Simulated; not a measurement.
**A defect in a wire: Ni wire along [111], 6 atoms a period, divacancy of Ni and Ni**

Wanted: the relaxed defect and the transmission past it, beside the channels of the perfect wire.

Calculated with an electronic-structure code; DFT PBE, plane waves, PAW; relaxation of a wire's period, in the first sound run; inputs show where later runs differ.

### Step 1. The structure

The cell holds 6 atoms: 6 Ni. Its edges and angles: a = 9.289 Å, b = 9.674 Å, c = 6.097 Å, α = 90.0°, β = 90.0°, γ = 90.0°. Vacuum lies along a and b. The structure's axis is c.

### Step 2. Relaxing the period

Band widths follow the bond lengths, so the wire is relaxed first. The atoms and the third cell vector are free; the box across stays fixed as vacuum. Moments are seeded so that a magnetic state can form if it lies lower. A Fermi-Dirac smearing is set since the result may be a metal. The pressure printed is a third of the stress's trace over the whole box, vacuum included; only the stress along the axis is relaxed.

File input.yaml:

```yaml
crystal:
  lattice:
    - [9.289, 0.0, 0.0]
    - [0.0, 9.674, 0.0]
    - [0.0, 0.0, 6.0968188426]
  atoms:
    - { symbol: Ni, position: [0.36602433, 0.500003513, 0.0], spin: 0.8 }
    - { symbol: Ni, position: [0.500000854, 0.425730514, 0.333333333], spin: 0.8 }
    - { symbol: Ni, position: [0.633977379, 0.648549511, 0.333333333], spin: 0.8 }
    - { symbol: Ni, position: [0.500000854, 0.574276512, 0.666666667], spin: 0.8 }
    - { symbol: Ni, position: [0.633977379, 0.351457515, 0.666666667], spin: 0.8 }
    - { symbol: Ni, position: [0.633977379, 0.500003513, 0.0], spin: 0.8 }
magnetization:
  spin_polarized: true
kpoints:
  mp_grid: { grid: [1, 1, 14] }
scf:
  occupations: { method: fermi_dirac, width: 0.05 }
hamiltonian:
  xc: pbe
relax:
  cell: { fix: [a, b, alpha, beta, gamma] }
  max_steps: 60
```

The run is started by

```console
> dft run input.yaml --threads 4 --pin off --max-ram 16384MiB --backend cpu --events-out ev --progress --plain --runs-dir out
```

Numbers of over 12 decimals in the logs are rounded to 6 here.

What it wrote:

```text
Engine: dft, aarch64-unknown-linux-gnu
Pseudopotentials: kind: paw
Pseudopotential: Ni, paw, valence charge 18, recommended cutoff 420 eV (normal), Ni.paw
Functional definition: PBE
  parameter kappa = 0.804
  parameter beta = 0.066725
  exchange = pbe_x(kappa = kappa, mu = beta*pi^2/3)
  correlation = pbe_c(beta = beta)
Crystal: 6 atoms, lattice volume = 547.871 Å³
Basis set: ecut = 420 eV, 10723 PW (Γ), exchange–correlation on 128×144×90 points (8 copies of the dense FFT grid, shifted against one another)
Bands: 68, of which v1, the nominal top of the filled ones, is band 54 counted from 1 (53 counted from 0)
Symmetry: 2 space group operations
Space group: P2 (ITA 3), of the structure as read, at distance tolerance 8.2e-5 Å
Magnetic group: BNS 3.1 (UNI 8), of the structure as read, at distance tolerance 8.2e-5 Å
k-points: 8 of 14
Non-local potential: Ni, projectors of the file, l = 0: 3, l = 1: 2, l = 2: 3, l = 3: 1
PAW form: soft (Blöchl's): semilocal exchange-correlation on the pseudo side does not see the compensation charge
PAW one-centre angular grid: Ni, 590 points (default); XC on 64 Gauss nodes
Initial density: superposition of atomic densities (neutral atoms: chi_scale 0, normalization atom)
Starting moments: Σ|m| = 4.8 μB on 6 of 6 sites
Initial wavefunctions: pseudopotential atomic-orbital guess
Functional: x = pbe(κ = 0.804, μ = 0.219515), c = pbe(β = 0.066725)
SCF iter   1: F=—  HF=-35017.941001 eV  |F-HF|=—  |Δ(HF+E_count)|=         —  Δρ=3.09e-2 (↑3.09e-2 ↓2.29e-2)  dr2=1.69e1  dr2_m=3.23e-1  M=4.929 μB ∫|m|=5.194 μB  β_m=0.30  ethr=3.10e-3  ⟨swp⟩=8.8  Hψ=4882  notcnv=0  defer=8
Mixer restart at iter 1: flushing history
preconditioner: auto → LDOS  [metal: Δε(μ)=0.012 eV  Ē_g=4.269 eV  σ=0.050 eV  W_gap=0.06  n_scr=76 (ndim 8)  ℏωp=12.3 eV  f_vac=0.685  D(μ)=27.26/eV (n_scr^D=260)]
spin=Collinear: LDOS preconditioning applied to the charge; magnetization (m = ρ↑ − ρ↓) channel mixes plain (no charge-response kernel on spin).
SCF iter   2: F=—  HF=-35020.284284 eV  |F-HF|=—  |Δ(HF+E_count)|=    2.34e0  Δρ=1.89e-2 (↑1.89e-2 ↓1.13e-2)  dr2=4.92e0  dr2_m=3.78e-1  M=5.434 μB ∫|m|=5.662 μB  β_m=0.48  ethr=3.10e-3  ⟨swp⟩=3.0  Hψ=2075  notcnv=0  defer=42
SCF iter   3: F=—  HF=-35024.325861 eV  |F-HF|=—  |Δ(HF+E_count)|=    4.04e0  Δρ=7.84e-3 (↑7.84e-3 ↓4.20e-3)  dr2=4.87e-1  dr2_m=7.55e-2  M=5.714 μB ∫|m|=6.049 μB  β_m=0.66  ethr=3.10e-3  ⟨swp⟩=3.8  Hψ=1905  notcnv=0  defer=42
SCF iter   4: F=—  HF=-35025.518174 eV  |F-HF|=—  |Δ(HF+E_count)|=    1.19e0  Δρ=3.88e-3 (↑3.88e-3 ↓3.60e-3)  dr2=1.83e-1  dr2_m=4.73e-3  M=5.619 μB ∫|m|=6.099 μB  β_m=0.55  ethr=4.51e-4  ⟨swp⟩=3.6  Hψ=2118  notcnv=0  defer=53
SCF iter   5: F=—  HF=-35025.466302 eV  |F-HF|=—  |Δ(HF+E_count)|=         —  Δρ=3.27e-3 (↑1.14e-3 ↓3.27e-3)  dr2=1.18e-2  dr2_m=1.64e-2  M=5.573 μB ∫|m|=6.066 μB  β_m=1.00  ethr=1.69e-4  ⟨swp⟩=2.9  Hψ=1798  notcnv=0  defer=57  κ⁻¹=4.4e-3(r=3)
SCF iter   6: F=—  HF=-35025.495204 eV  |F-HF|=—  |Δ(HF+E_count)|=   2.89e-2  Δρ=2.29e-3 (↑2.29e-3 ↓1.03e-3)  dr2=8.90e-3  dr2_m=1.24e-2  M=5.365 μB ∫|m|=5.900 μB  β_m=0.55  ethr=4.63e-5  ⟨swp⟩=2.4  Hψ=1865  notcnv=0  defer=58
SCF iter   7: F=—  HF=-35025.485883 eV  |F-HF|=—  |Δ(HF+E_count)|=   9.32e-3  Δρ=1.52e-3 (↑5.64e-4 ↓1.52e-3)  dr2=4.30e-3  dr2_m=5.09e-3  M=5.304 μB ∫|m|=5.837 μB  β_m=0.54  ethr=8.24e-6  ⟨swp⟩=2.0  Hψ=1724  notcnv=0  defer=58
SCF iter   8: F=—  HF=-35025.498273 eV  |F-HF|=—  |Δ(HF+E_count)|=   1.24e-2  Δρ=7.10e-4 (↑5.49e-4 ↓7.10e-4)  dr2=2.82e-3  dr2_m=8.62e-4  M=5.252 μB ∫|m|=5.794 μB  β_m=0.61  ethr=3.98e-6  ⟨swp⟩=2.0  Hψ=1813  notcnv=0  defer=58
SCF iter   9: F=—  HF=-35025.499058 eV  |F-HF|=—  |Δ(HF+E_count)|=   7.85e-4  Δρ=2.78e-4 (↑1.11e-4 ↓2.78e-4)  dr2=1.86e-4  dr2_m=1.21e-4  M=5.209 μB ∫|m|=5.757 μB  β_m=0.80  ethr=2.61e-6  ⟨swp⟩=2.0  Hψ=1724  notcnv=0  defer=58
SCF iter  10: F=—  HF=-35025.499279 eV  |F-HF|=—  |Δ(HF+E_count)|=   2.21e-4  Δρ=1.97e-4 (↑4.37e-5 ↓1.97e-4)  dr2=1.01e-4  dr2_m=5.44e-5  M=5.213 μB ∫|m|=5.756 μB  β_m=0.90  ethr=1.72e-7  ⟨swp⟩=2.0  Hψ=1740  notcnv=0  defer=58
SCF iter  11: F=—  HF=-35025.499405 eV  |F-HF|=—  |Δ(HF+E_count)|=   1.25e-4  Δρ=1.44e-4 (↑5.22e-5 ↓1.44e-4)  dr2=1.10e-4  dr2_m=1.87e-5  M=5.212 μB ∫|m|=5.754 μB  β_m=0.90  ethr=9.32e-8  ⟨swp⟩=2.0  Hψ=1910  notcnv=0  defer=58
SCF iter  12: F=—  HF=-35025.499416 eV  |F-HF|=—  |Δ(HF+E_count)|=   1.13e-5  Δρ=6.60e-5 (↑3.52e-5 ↓6.60e-5)  dr2=2.69e-5  dr2_m=2.97e-6  M=5.211 μB ∫|m|=5.753 μB  β_m=0.84  ethr=9.32e-8  ⟨swp⟩=2.0  Hψ=1942  notcnv=0  defer=58
SCF iter  13: F=—  HF=-35025.499424 eV  |F-HF|=—  |Δ(HF+E_count)|=   7.64e-6  Δρ=2.74e-5 (↑8.31e-6 ↓2.74e-5)  dr2=1.53e-6  dr2_m=1.37e-6  M=5.214 μB ∫|m|=5.755 μB  β_m=0.92  ethr=2.49e-8  ⟨swp⟩=2.0  Hψ=1712  notcnv=0  defer=58
SCF iter  14: F=—  HF=-35025.499427 eV  |F-HF|=—  |Δ(HF+E_count)|=   3.02e-6  Δρ=1.35e-5 (↑5.61e-6 ↓1.35e-5)  dr2=7.84e-7  dr2_m=1.93e-7  M=5.216 μB ∫|m|=5.757 μB  β_m=0.94  ethr=1.41e-9  ⟨swp⟩=2.1  Hψ=1750  notcnv=0  defer=58
SCF iter  15: F=—  HF=-35025.499427 eV  |F-HF|=—  |Δ(HF+E_count)|=   3.52e-7  Δρ=1.48e-5 (↑4.39e-6 ↓1.48e-5)  dr2=8.98e-7  dr2_m=1.96e-7  M=5.216 μB ∫|m|=5.757 μB  β_m=0.97  ethr=7.26e-10  ⟨swp⟩=2.0  Hψ=1871  notcnv=0  defer=58
SCF iter  16: F=—  HF=-35025.499427 eV  |F-HF|=—  |Δ(HF+E_count)|=   1.30e-8  Δρ=7.29e-6 (↑1.89e-6 ↓7.29e-6)  dr2=7.41e-8  dr2_m=8.78e-8  M=5.216 μB ∫|m|=5.757 μB  β_m=0.99  ethr=7.26e-10  ⟨swp⟩=2.0  Hψ=1559  notcnv=0  defer=58
SCF iter  17: F=—  HF=-35025.499427 eV  |F-HF|=—  |Δ(HF+E_count)|=   1.91e-7  Δρ=6.72e-6 (↑2.01e-6 ↓6.72e-6)  dr2=1.85e-7  dr2_m=4.96e-8  M=5.216 μB ∫|m|=5.757 μB  β_m=0.99  ethr=6.86e-11  ⟨swp⟩=2.0  Hψ=1804  notcnv=0  defer=58
SCF iter  18: F=—  HF=-35025.499427 eV  |F-HF|=—  |Δ(HF+E_count)|=   1.97e-7  Δρ=5.33e-6 (↑2.20e-6 ↓5.33e-6)  dr2=1.46e-7  dr2_m=2.50e-8  M=5.216 μB ∫|m|=5.757 μB  β_m=0.99  ethr=6.86e-11  ⟨swp⟩=2.1  Hψ=1936  notcnv=0  defer=58
SCF iter  19: F=—  HF=-35025.499427 eV  |F-HF|=—  |Δ(HF+E_count)|=   1.17e-7  Δρ=6.46e-6 (↑1.42e-6 ↓6.46e-6)  dr2=1.60e-7  dr2_m=4.31e-8  M=5.216 μB ∫|m|=5.757 μB  β_m=1.00  ethr=6.86e-11  ⟨swp⟩=2.0  Hψ=1954  notcnv=0  defer=58
SCF iter  20: F=—  HF=-35025.499427 eV  |F-HF|=—  |Δ(HF+E_count)|=   6.35e-8  Δρ=3.14e-6 (↑8.86e-7 ↓3.14e-6)  dr2=3.50e-8  dr2_m=1.09e-8  M=5.216 μB ∫|m|=5.757 μB  β_m=1.00  ethr=6.86e-11  ⟨swp⟩=2.0  Hψ=1930  notcnv=0  defer=58
[...]
Basis set: ecut = 420 eV, 9191 PW (Γ), exchange–correlation on 128×144×72 points (8 copies of the dense FFT grid, shifted against one another)
Initial wavefunctions: pseudopotential atomic-orbital guess (no wavefunctions were taken with the density)
iter 1 solved again at ethr=3.65e-6 eV; its pass at ethr=3.10e-3 eV (dr2=3.94e-3 eV) is discarded
SCF iter   1: F=—  HF=-35027.703093 eV  |F-HF|=—  |Δ(HF+E_count)|=         —  Δρ=4.91e-4 (↑1.24e-4 ↓4.91e-4)  dr2=9.28e-4  dr2_m=2.41e-4  M=5.050 μB ∫|m|=5.521 μB  β_m=0.65  ethr=3.65e-6  ⟨swp⟩=3.1  Hψ=7621  notcnv=0
preconditioner: auto → LDOS  [metal: Δε(μ)=0.038 eV  Ē_g=4.745 eV  σ=0.050 eV  W_gap=0.19  n_scr=22 (ndim 8)  ℏωp=13.3 eV  f_vac=0.722  D(μ)=11.67/eV (n_scr^D=74)]
spin=Collinear: LDOS preconditioning applied to the charge; magnetization (m = ρ↑ − ρ↓) channel mixes plain (no charge-response kernel on spin).
SCF iter   2: F=—  HF=-35027.703102 eV  |F-HF|=—  |Δ(HF+E_count)|=   9.25e-6  Δρ=1.45e-4 (↑1.43e-4 ↓1.45e-4)  dr2=3.67e-4  dr2_m=8.90e-7  M=5.040 μB ∫|m|=5.513 μB  β_m=0.55  ethr=8.59e-7  ⟨swp⟩=2.0  Hψ=1212  notcnv=0
SCF iter   3: F=—  HF=-35027.703056 eV  |F-HF|=—  |Δ(HF+E_count)|=   4.60e-5  Δρ=9.55e-5 (↑8.74e-5 ↓9.55e-5)  dr2=3.06e-5  dr2_m=3.12e-5  M=5.030 μB ∫|m|=5.504 μB  β_m=0.78  ethr=3.40e-7  ⟨swp⟩=1.0  Hψ=1088  notcnv=0
SCF iter   4: F=—  HF=-35027.703145 eV  |F-HF|=—  |Δ(HF+E_count)|=   8.93e-5  Δρ=1.46e-4 (↑1.46e-4 ↓8.14e-5)  dr2=1.48e-4  dr2_m=5.31e-6  M=5.028 μB ∫|m|=5.502 μB  β_m=0.78  ethr=2.83e-8  ⟨swp⟩=2.0  Hψ=2166  notcnv=0
SCF iter   5: F=—  HF=-35027.703108 eV  |F-HF|=—  |Δ(HF+E_count)|=   3.72e-5  Δρ=3.02e-5 (↑3.02e-5 ↓1.62e-5)  dr2=1.01e-5  dr2_m=1.39e-6  M=5.022 μB ∫|m|=5.497 μB  β_m=0.68  ethr=2.83e-8  ⟨swp⟩=2.0  Hψ=1825  notcnv=0
SCF iter   6: F=—  HF=-35027.703106 eV  |F-HF|=—  |Δ(HF+E_count)|=   1.96e-6  Δρ=1.30e-5 (↑1.30e-5 ↓7.92e-6)  dr2=4.22e-7  dr2_m=3.48e-7  M=5.020 μB ∫|m|=5.495 μB  β_m=0.73  ethr=9.36e-9  ⟨swp⟩=2.0  Hψ=1570  notcnv=0
SCF iter   7: F=—  HF=-35027.703106 eV  |F-HF|=—  |Δ(HF+E_count)|=   7.07e-9  Δρ=5.81e-6 (↑2.32e-6 ↓5.81e-6)  dr2=1.64e-7  dr2_m=2.95e-8  M=5.019 μB ∫|m|=5.494 μB  β_m=0.69  ethr=3.91e-10  ⟨swp⟩=2.0  Hψ=1784  notcnv=0
SCF iter   8: F=—  HF=-35027.703106 eV  |F-HF|=—  |Δ(HF+E_count)|=   3.82e-8  Δρ=1.53e-6 (↑1.38e-6 ↓1.53e-6)  dr2=7.18e-9  dr2_m=6.39e-9  M=5.019 μB ∫|m|=5.494 μB  β_m=0.74  ethr=1.52e-10  ⟨swp⟩=2.0  Hψ=1576  notcnv=0
SCF iter   9: F=—  HF=-35027.703106 eV  |F-HF|=—  |Δ(HF+E_count)|=   4.15e-9  Δρ=6.99e-7 (↑5.90e-7 ↓6.99e-7)  dr2=2.77e-9  dr2_m=7.08e-10  M=5.019 μB ∫|m|=5.494 μB  β_m=0.75  ethr=6.65e-12  ⟨swp⟩=2.0  Hψ=1955  notcnv=0
SCF iter  10: F=—  HF=-35027.703105 eV  |F-HF|=—  |Δ(HF+E_count)|=   9.50e-7  Δρ=3.83e-7 (↑2.73e-7 ↓3.83e-7)  dr2=6.11e-10  dr2_m=2.24e-10  M=5.019 μB ∫|m|=5.494 μB  β_m=0.87  ethr=2.56e-12  ⟨swp⟩=3.9  Hψ=2259  notcnv=0
SCF iter  11: F=—  HF=-35027.703105 eV  |F-HF|=—  |Δ(HF+E_count)|=   6.05e-9  Δρ=2.16e-7 (↑1.35e-7 ↓2.16e-7)  dr2=2.36e-10  dr2_m=4.50e-11  M=5.019 μB ∫|m|=5.494 μB  β_m=0.94  ethr=1.00e-12  ⟨swp⟩=2.1  Hψ=1613  notcnv=0
SCF iter  12: F=—  HF=-35027.703105 eV  |F-HF|=—  |Δ(HF+E_count)|=  1.16e-10  Δρ=1.04e-7 (↑8.15e-8 ↓1.04e-7)  dr2=8.90e-11  dr2_m=1.05e-11  M=5.019 μB ∫|m|=5.494 μB  β_m=0.77  ethr=1.00e-12  ⟨swp⟩=2.0  Hψ=1602  notcnv=0
SCF iter  13: F=—  HF=-35027.703105 eV  |F-HF|=—  |Δ(HF+E_count)|=  1.02e-10  Δρ=8.56e-8 (↑7.39e-8 ↓8.56e-8)  dr2=5.92e-11  dr2_m=1.24e-12  M=5.019 μB ∫|m|=5.494 μB  β_m=0.59  ethr=1.00e-12  ⟨swp⟩=2.0  Hψ=1310  notcnv=0
SCF iter  14: F=-35027.703105 eV  HF=-35027.703105 eV  |F-HF|=2.91e-11  |Δ(HF+E_count)|=    0.00e0  Δρ=7.30e-8 (↑1.43e-8 ↓7.30e-8)  dr2=2.49e-11  dr2_m=5.46e-12  M=5.019 μB ∫|m|=5.494 μB  ethr=1.00e-12  ⟨swp⟩=3.0  Hψ=3321  notcnv=0
SCF 14 converged in 14 iterations: F = -35027.703105 eV  dr2 = 2.49e-11
relax step  14: F+E_penalty+E_count = -35027.70310501 eV  Δ(F+E_penalty+E_count) = +7.438e-3 eV  max|allowed force component| = 1.725e-3 eV/Å  Δτ_max = 0.0000 Å  P = +0.025 GPa  Ω = 468.538 Å³  fix = [a, b, alpha, beta, gamma]  reactions: a +0.006, b +0.070 GPa; alpha -0.004 GPa/rad  stress off target by 4.69e-4 GPa on what of the cell is left free  SCF on the basis re-selected at this cell (its energy is not comparable with the rows above)  (14 SCF iters)
basis re-selected at this cell: Δ(F+E_penalty+E_count) = +7.438e-3 eV, ΔP = +0.003 GPa vs the last step (what re-selecting the basis moved, of the pressure what is left beyond the Pulay correction that the steps carried, after the strain that the cell walked since its last selection, with what the two solves' SCF thresholds leave and, on support functions, any second-order correction that the steps lacked; it is no measure of the basis error at this ecutwfc). The dense FFT grid was sized anew with the basis: this SCF ran on 64×72×36 points, the steps before it on 64×72×45, so part of this shift can come from that change (see relax.cell in the input reference). [rest of the remark cut]
SCF converged after 14 iterations
Magnetization: 5.0187 μB (56.5094 up, 51.4906 down)
Absolute magnetization: 5.4973 μB (∫|ρ↑−ρ↓|, with the PAW one-centre terms)
Spin contamination: 0.0785 ħ² per cell (⟨S²⟩ above its minimum at these occupations)
Per-site moments (μB) at R_I (Å): [(0.815774, 0.947008), (0.812886, 0.938209), (0.831350, 0.942724), (0.812886, 0.938209), (0.831350, 0.942724), (0.815775, 0.947023)]
Free energy (F): -35027.703105 eV
Harris-Foulkes:  -35027.703105 eV  (|F-HF|=2.91e-11)
Internal energy: -35027.605003 eV  (E = F + TS)
E sigma→0 (E₀):  -35027.654054 eV
Entropy (-TS):   -0.098102 eV (-16.350 meV/atom)
Fermi energy:    -1.050163 eV
--- Per-component energies (eV) ---
  E_band       = -3731.780112
  E_kinetic    = 1690.772223
  E_local      = -65070.469424  (includes V_loc(G=0)·N_el)
  E_nonlocal   = 3852.997600
  E_hartree    = 29819.555146
  E_xc         = -493.307620
  E_vxc        = -634.458495  (∫ρ·V_xc dr)
  E_paw        = -9810.338161  (= ΣΔE_a)
  E_vpaw       = -3209.734734  (= ΣTr[D̂ρ^β])
  E_aug_tail   = 0.002889  (compensation charges beyond the density's cutoff)
  E_ewald      = 4983.182345
  E_smearing   = -0.098102  (= −TS)
  E_closure    = 0.000000  (closes the sum)
  Σ components = -35027.703105   (vs F -35027.703105, Δ=0.00e0)
--- Forces (eV/Å), atoms counted from 1 ---
  atom   1  Ni     0.00062147     0.00000000     0.00000000
  atom   2  Ni     0.00012098     0.00025935    -0.00049963
  atom   3  Ni     0.00000080     0.00094027    -0.00172533
  atom   4  Ni     0.00012098    -0.00025935     0.00049963
  atom   5  Ni     0.00000080    -0.00094027     0.00172533
  atom   6  Ni    -0.00088145     0.00000000    -0.00000000
  max |Σ_I F_I| component: 1.64e-5 eV/Å
--- Stress (GPa, compression-positive) ---
        0.005966       0.000000       0.000000
        0.000000       0.069582       0.004440
        0.000000       0.004440      -0.000469
  P = ⅓ Tr σ = 0.0250 GPa (0.250 kbar)
--- Relaxed structure (13 steps of the walk, 13 accepted, 1 SCFs on fresh bases) ---
  F+E_penalty+E_count = -35027.70310501 eV   max|allowed force component| = 1.725e-3 eV/Å   (the final SCF, on the basis selected at the relaxed cell)
  cell:  # Å, volume = 468.5383 Å³
    - [9.289, 0.0, 0.0]
    - [0.0, 9.674, 0]
    - [0.0, 0, 5.213988]
  atoms:
    - { symbol: Ni, position: [0.417995, 0.500003513, 0] }
    - { symbol: Ni, position: [0.544657, 0.417092, 0.345381] }
    - { symbol: Ni, position: [0.544661, 0.659523, 0.239985] }
    - { symbol: Ni, position: [0.544657, 0.582916, 0.654619] }
    - { symbol: Ni, position: [0.544661, 0.340484, 0.760015] }
    - { symbol: Ni, position: [0.671327, 0.500003513, 0] }
```

The job ended after 4.8 min (4 threads of Arm Neoverse V2, shared host; peak memory 1.4 GiB).

The steps of the relaxation:

```csv
step,energy less that of the first step (eV),largest force component (eV/Å),pressure (GPa),volume (Å³)
1,0.0000,1.6357,-2.22,547.87
2,-0.8609,0.8924,-1.27,531.46
3,-0.9804,1.0692,1.13,504.74
4,-1.1241,0.2107,-0.08,503.03
5,-1.2003,0.3562,0.08,513.44
6,-1.4102,0.5184,-0.30,501.53
7,-1.6781,0.7003,-0.52,496.94
8,-1.9873,0.7631,-0.64,486.21
9,-2.1732,0.3414,-0.02,474.89
10,-2.2092,0.1042,-0.01,469.99
11,-2.2109,0.0127,0.03,469.68
12,-2.2111,0.0108,0.02,468.20
13,-2.2111,0.0020,0.02,468.54
14*,-2.2037,0.0017,0.03,468.54
```

Relaxation steps marked * repeat the geometry before them on a plane-wave basis chosen anew for their cell, so energy and pressure can jump there.

The run keeps the 2 symmetry operations that it works with, so distortions that break them were not tested.

```csv
cell as run,before,after,change
c (Å),6.097,5.214,-14.5 %
```

The atoms that moved most (Å, along periodic axes as changes of fractional coordinates times the final cell, across vacuum about the mean position):

```csv
atom,dx,dy,dz,length
Ni5,-0.830,-0.106,0.487,0.968
Ni3,-0.830,0.106,-0.487,0.968
Ni1,0.483,0.000,0.000,0.483
Ni2,0.415,-0.084,0.063,0.428
Ni4,0.415,0.084,-0.063,0.428
Ni6,0.347,0.000,0.000,0.347
```

The relaxed structure:

```xyz
6
Lattice="9.2890 0.0000 0.0000 0.0000 9.6740 0.0000 0.0000 0.0000 5.2140" Properties=species:S:1:pos:R:3
Ni    3.8828    4.8370    0.0000
Ni    5.0593    4.0349    1.8008
Ni    5.0594    6.3802    1.2513
Ni    5.0593    5.6391    3.4132
Ni    5.0594    3.2938    3.9627
Ni    6.2360    4.8370    0.0000
```

Numbers from this step:

```yaml
energy_at_zero_smearing: -35027.6541 eV
total_moment: 5.019 μB
absolute_moment: 5.497 μB
cell_length_along_the_wire: 5.214 Å
```

Site moment by atom:

```csv
atom,site moment (μB)
Ni1,0.816
Ni2,0.813
Ni3,0.831
Ni4,0.813
Ni5,0.831
Ni6,0.816
```

The cell's length comes to 5.214 Å with an absolute moment of 5.50 μB a cell. That is -14 % against the start, more than a small adjustment. 2 contacts a cell pass between under 1.1 and over 1.27 times the sum of covalent radii, so the wire has rearranged from the shape that names it.

(Part 1 of 4 ends here.)

[Logs are printed without paths, hosts, clocks, repeated set-up lines and the standing remarks that a program may print on its own settings, such as how far it seeks lower states.]

[Hosts, paths, dates, database ids (printed as entryN), source tags and the programs' standing remarks are cut or masked in the printed files.]
